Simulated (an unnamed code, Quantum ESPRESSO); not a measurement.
# Gauge factor of the least direct gap of a hypothetical 1T-HfO₂ monolayer, and its extrapolation to 3 % biaxial strain

A sheet laid on a substrate is seldom free of strain, and its optical gap shifts accordingly. For a 1T-HfO₂ monolayer, a hypothetical compound not known to exist free-standing, the least direct gap has been computed at four biaxial strains. Two things are wanted from them: the shift per cent of strain, and a prediction at 3 %, outside the fitted range, where a withheld run can judge it.

## Three laws for a gap under strain

To first order in the strain $\epsilon$, each band edge moves by its deformation potential times the strain. The gap moves with the difference $D$ of the two potentials:

$$E_g = E_0 + D\,\epsilon .$$

With $u=\epsilon-\bar\epsilon$ and $w=E_g-\bar E_g$, least squares gives

$$D=\frac{S_{xy}}{S_{xx}},\qquad S_{xy}=\sum u\,w,\quad S_{xx}=\sum u^2,\qquad E_0=\bar E_g-D\,\bar\epsilon .$$

A rival with the same number of parameters starts from chemistry. Hopping integrals and bonding–antibonding splittings fall as powers of the bond length. If the whole gap does so, and the bond length follows the lattice constant, then

$$E_g=E_0(1+\epsilon)^{-p}\approx E_0\left[1-p\,\epsilon+\tfrac12 p(p+1)\,\epsilon^2\right].$$

Slope and curvature are now tied together, and for positive $p$ the curve must bend upwards.

A parabola leaves the curvature free. For equally spaced strains its second difference is constant, so the next value is the last one, plus the last step, plus that constant.

## The straight line

| quantity | symbol | value | unit | origin |
| --- | --- | --- | --- | --- |
| strain of the withheld run | $\epsilon^*$ | 3 | % | setting of the series |
| gap at −3 % (first fitted row) | $E_a$ | 5.381 | eV | computed [1] |
| gap at 1.5 % (last fitted row) | $E_b$ | 4.968 | eV | computed [1] |

[1] Computed: Quantum ESPRESSO 7.5, plane-wave DFT, PBE, GBRV ultrasoft pseudopotentials.

All rows are PBE calculations. The unstrained sheet was relaxed beforehand with another program, the unnamed code, and its PAW potentials, also in PBE. That relaxation gave two warnings: its self-consistency threshold was loose for stresses, and the exchange–correlation potential was rough where the density is thin. Strain is counted from the lattice so obtained. With the pseudopotentials of the fitted rows the energy is lowest at a slight compression, a small fraction of the step between rows, so 0 % is not exactly their strain-free sheet. For each strain the in-plane lattice was then scaled with the heights of the atoms held, and the gap was read on the points of the k mesh.

Fitted rows; u = ε less its mean, w = E_g less its mean; the sums of the last two columns are S_xx and S_xy (computed: Quantum ESPRESSO 7.5, plane-wave DFT, PBE, GBRV ultrasoft pseudopotentials):

| row | ε (%) | E_g (eV) | u | w | u² | u·w |
| --- | --- | --- | --- | --- | --- | --- |
| 1 | −3.0 | 5.381 | −2.25 | 0.2027 | 5.062 | −0.4561 |
| 2 | −1.5 | 5.251 | −0.75 | 0.0727 | 0.562 | −0.0545 |
| 3 | 0.0 | 5.113 | 0.75 | −0.0653 | 0.562 | −0.0490 |
| 4 | 1.5 | 4.968 | 2.25 | −0.2103 | 5.062 | −0.4732 |
| sum | −3.0 | 20.713 |  |  | 11.248 | −1.0328 |
| mean | −0.75 | 5.1783 |  |  |  |  |

The slope is

$$D=\frac{-1.0328}{11.248}=-0.0918\ \text{eV per \%},$$

and the line through the means has the intercept

$$E_0=5.1783-(-0.0918)\times(-0.75)=5.1094\ \text{eV}.$$

Residuals of the line, E_g less (intercept + slope × ε) (arithmetic):

| ε | E_g | line | residual |
| --- | --- | --- | --- |
| −3.0 | 5.381 | 5.3848 | −0.0038 |
| −1.5 | 5.251 | 5.2471 | 0.0039 |
| 0.0 | 5.113 | 5.1094 | 0.0036 |
| 1.5 | 4.968 | 4.9717 | −0.0037 |

The residuals have a pattern: both end rows lie below the line and both middle rows above it. The gap therefore bends downwards. The root of the sum of squared residuals over $n-2=2$ gives the scatter $s=0.0053$ eV.

In the customary unit the gauge factor is

$$D=1000\times(-0.0918)=-91.8\ \text{meV per \%},$$

or, per unit strain, $D_1=100\times(-0.0918)=-9.18$ eV. Here $\epsilon$ is the stretch along each in-plane direction; per unit change of area the value is half as large. Half a unit in the last digit of each row can shift the slope by up to 0.0005 × (2.25 + 0.75 + 0.75 + 2.25) / 11.248 = 0.00027 eV per %, or about 0.3 meV per %, so the last digit of the gauge factor is not secure.

Because the gap bends, this slope belongs to the centre of the data, at −0.75 %. Around zero strain, the rows at −1.5 % and 1.5 % give (4.968 − 5.251)/3 eV per %, which is about −94 meV per %.

## Three predictions at 3 %

The line gives

$$E^*_{\rm lin}=5.1094+(-0.0918)\times3.000=4.834\ \text{eV}.$$

The withheld strain lies 3.750 % from the centre of the data, so the standard error of the prediction is

$$\sigma_{\rm pred}=s\sqrt{1+\frac1n+\frac{(\epsilon^*-\bar\epsilon)^2}{S_{xx}}}=0.0053\sqrt{1+\frac14+\frac{14.06}{11.248}}=0.0084\ \text{eV}.$$

Computed rows carry misfit and rounding rather than random error, so this is a guide without a confidence level.

The power law is drawn through the first and last rows:

$$p=-\frac{\ln(4.968/5.381)}{\ln\left[(1+0.015)/(1-0.03)\right]}=1.76 ,$$

$$E^*_{\rm pow}=4.968\left(\frac{1+0.03}{1+0.015}\right)^{-1.76}=4.841\ \text{eV}.$$

As a check, $pE_0$ is about 9 eV, in keeping with the slope of the line.

For the parabola, the mean second difference is

$$\bar\delta^2=\frac{(4.968-5.113)-(5.251-5.381)}{2}=-0.0075\ \text{eV},$$

and the next value is

$$E^*_{\rm par}=4.968+(4.968-5.113)-0.0075=4.815\ \text{eV},$$

where a final half-unit of the last digit has been dropped.

## Which edge moves, and which one bends

Band edges from the vacuum level in the fitted rows, and both gaps (computed: Quantum ESPRESSO 7.5, plane-wave DFT, PBE, GBRV ultrasoft pseudopotentials):

| ε (%) | valence top (eV) | conduction bottom (eV) | fundamental gap (eV) | least direct gap (eV) |
| --- | --- | --- | --- | --- |
| −3 | −8.010 | −2.903 | 5.106 | 5.381 |
| −1.5 | −7.951 | −2.952 | 4.999 | 5.251 |
| 0 | −7.891 | −3.009 | 4.881 | 5.113 |
| 1.5 | −7.828 | −3.074 | 4.754 | 4.968 |

The fundamental gap is indirect throughout. From the first row to the last, its valence top rises by about 0.18 eV and its conduction bottom falls by about 0.17 eV, so both edges close it by similar amounts. The least direct gap shrinks faster, by about 0.41 eV against 0.35 eV, and its gauge factor should not be used for the fundamental gap.

The bending is less evenly shared. Between the first and the last step, the fall of the conduction bottom grows from 0.049 to 0.065 eV, while the rise of the valence top grows only from 0.059 to 0.063 eV. Most of the curvature of the fundamental gap thus comes from the conduction edge. The direct gap bends in the same sense, though somewhat less, which suggests, without proving it, the same origin.

| step | symbol | value | unit |
| --- | --- | --- | --- |
| slope of the gap | $D$ | −0.0918 | eV per % |
| gap at zero strain on the line | $E_0$ | 5.1094 | eV |
| scatter about the line | $s$ | 0.0053 | eV |
| gauge factor of the gap | $D$ | −91.8 | meV per % |
| the same per unit strain | $D_1$ | −9.18 | eV |
| predicted gap, straight line | $E^*_{\rm lin}$ | 4.834 | eV |
| standard error of a prediction at the withheld row | $\sigma_{\rm pred}$ | 0.0084 | eV |
| exponent of the power law through the first and last fitted rows | $p$ | 1.76 | – |
| predicted gap, power law | $E^*_{\rm pow}$ | 4.841 | eV |
| mean second difference of the four rows | $\bar\delta^2$ | −0.0075 | eV |
| predicted gap, parabola: last row plus last step plus the second difference | $E^*_{\rm par}$ | 4.815 | eV |

## Against the withheld run

| quantity | model | reference value | unit | model less reference |
| --- | --- | --- | --- | --- |
| least direct gap on the mesh at 3 %, parabola | 4.815 | 4.816 (a) | eV | −0.0010 |
| least direct gap on the mesh at 3 %, straight line | 4.834 | 4.816 (a) | eV | +0.018 |
| least direct gap on the mesh there, power law | 4.841 | 4.816 (a) | eV | +0.025 |
| gauge factor, against the same four strains at another level | −91.8 | −87.5 (b) | meV per % | −4.3 (−4.9 %) |

(a) Full calculation of the withheld strain, by Quantum ESPRESSO 7.5, plane-wave DFT, PBE, GBRV ultrasoft pseudopotentials.

(b) Full calculation: Quantum ESPRESSO 7.5, plane-wave DFT, PBE, SG15 norm-conserving pseudopotentials.

The reference at 3 % is a full calculation at the same level as the fitted rows, so it tests the extrapolation, but neither the functional nor the pseudopotentials. The parabola comes within about 2 meV of it. Half a unit in the last digit of each row can add up to 0.002 or 0.003 eV in its prediction, so the printed rows cannot resolve a smaller miss. The line is 0.018 eV too high, more than twice $\sigma_{\rm pred}$, and the sign is that of the neglected downward curvature.

The power law is 0.025 eV too high because it bends the wrong way. The clamped heights might seem to excuse it, since the bonds are inclined and do not stretch in proportion to the lattice. Let $c$ be the in-plane share of the squared bond length $d^2$. Then

$$\frac{d^2}{d_0^2}=c(1+\epsilon)^2+1-c ,$$

and a gap proportional to $d^{-q}$ expands, with $p=qc$, to

$$E_g\approx E_0\left[1-p\,\epsilon+\tfrac12p\,(p+2c-1)\,\epsilon^2\right].$$

The upward curvature is weaker, but with $p$ near 1.76 it stays positive for every $c$. No single power of the bond length can therefore describe this gap. A second contribution must be at work, conjecturally the change of bond angles acting on the hafnium d states at the conduction edge.

The gauge factor has a reference of its own: the same strains and functional with other pseudopotentials and their cutoff. It comes out about 5 % steeper here. Carried 3.750 % from the centre of the data, the difference in slope alone amounts to about 0.016 eV. The gap itself depends on the pseudopotentials much more: with the other set it is lower at every strain, 3 % included, by several times that amount. Neither difference causes the miss of the line, since the line and its reference at 3 % share the same pseudopotentials. The parabola's much closer hit is a success within one series of calculations. As a value of the PBE gap, its prediction is uncertain by more than the three laws differ among themselves.

## Answer and next calculation

The gauge factor is about −92 meV per % as an average over the fitted range, and slightly steeper at zero strain; another set of pseudopotentials changes it by about 5 %. At 3 % the line predicts 4.834 eV, the power law 4.841 eV and the parabola 4.815 eV; the parabola did best at the one strain tested, and is the one to use for a short step beyond these data. All three gaps belong to one set of pseudopotentials, and another set moves the gap by more than the predictions differ. They also belong to strains counted from the PAW lattice. Counted from the energy minimum of the series itself, the gap at a given strain would be higher by an amount comparable with the miss of the line.

The next calculation should start from a lattice relaxed with the pseudopotentials of the series, and relax the atomic heights at each strain. A real sheet changes its thickness when stretched, which alters both bond lengths and bond angles and so changes the gauge factor; the clamped value is not the one an experiment would see. For the size of the gap, a hybrid functional or a quasiparticle calculation would follow. It would raise all the predicted gaps, probably by an electronvolt or more, since a semilocal functional makes them too small; the shift with strain should change much less.

Wall times in the study that this comes from, which may hold more runs than are used here (PBE, HfO2, k-mesh 12×12×1), on shared hosts:

| program | run | atoms | cutoff | hardware | wall time |
| --- | --- | --- | --- | --- | --- |
| unnamed code | cell relaxation | 3 | 420 eV | 2 threads of Arm Neoverse N1 | 41 s |
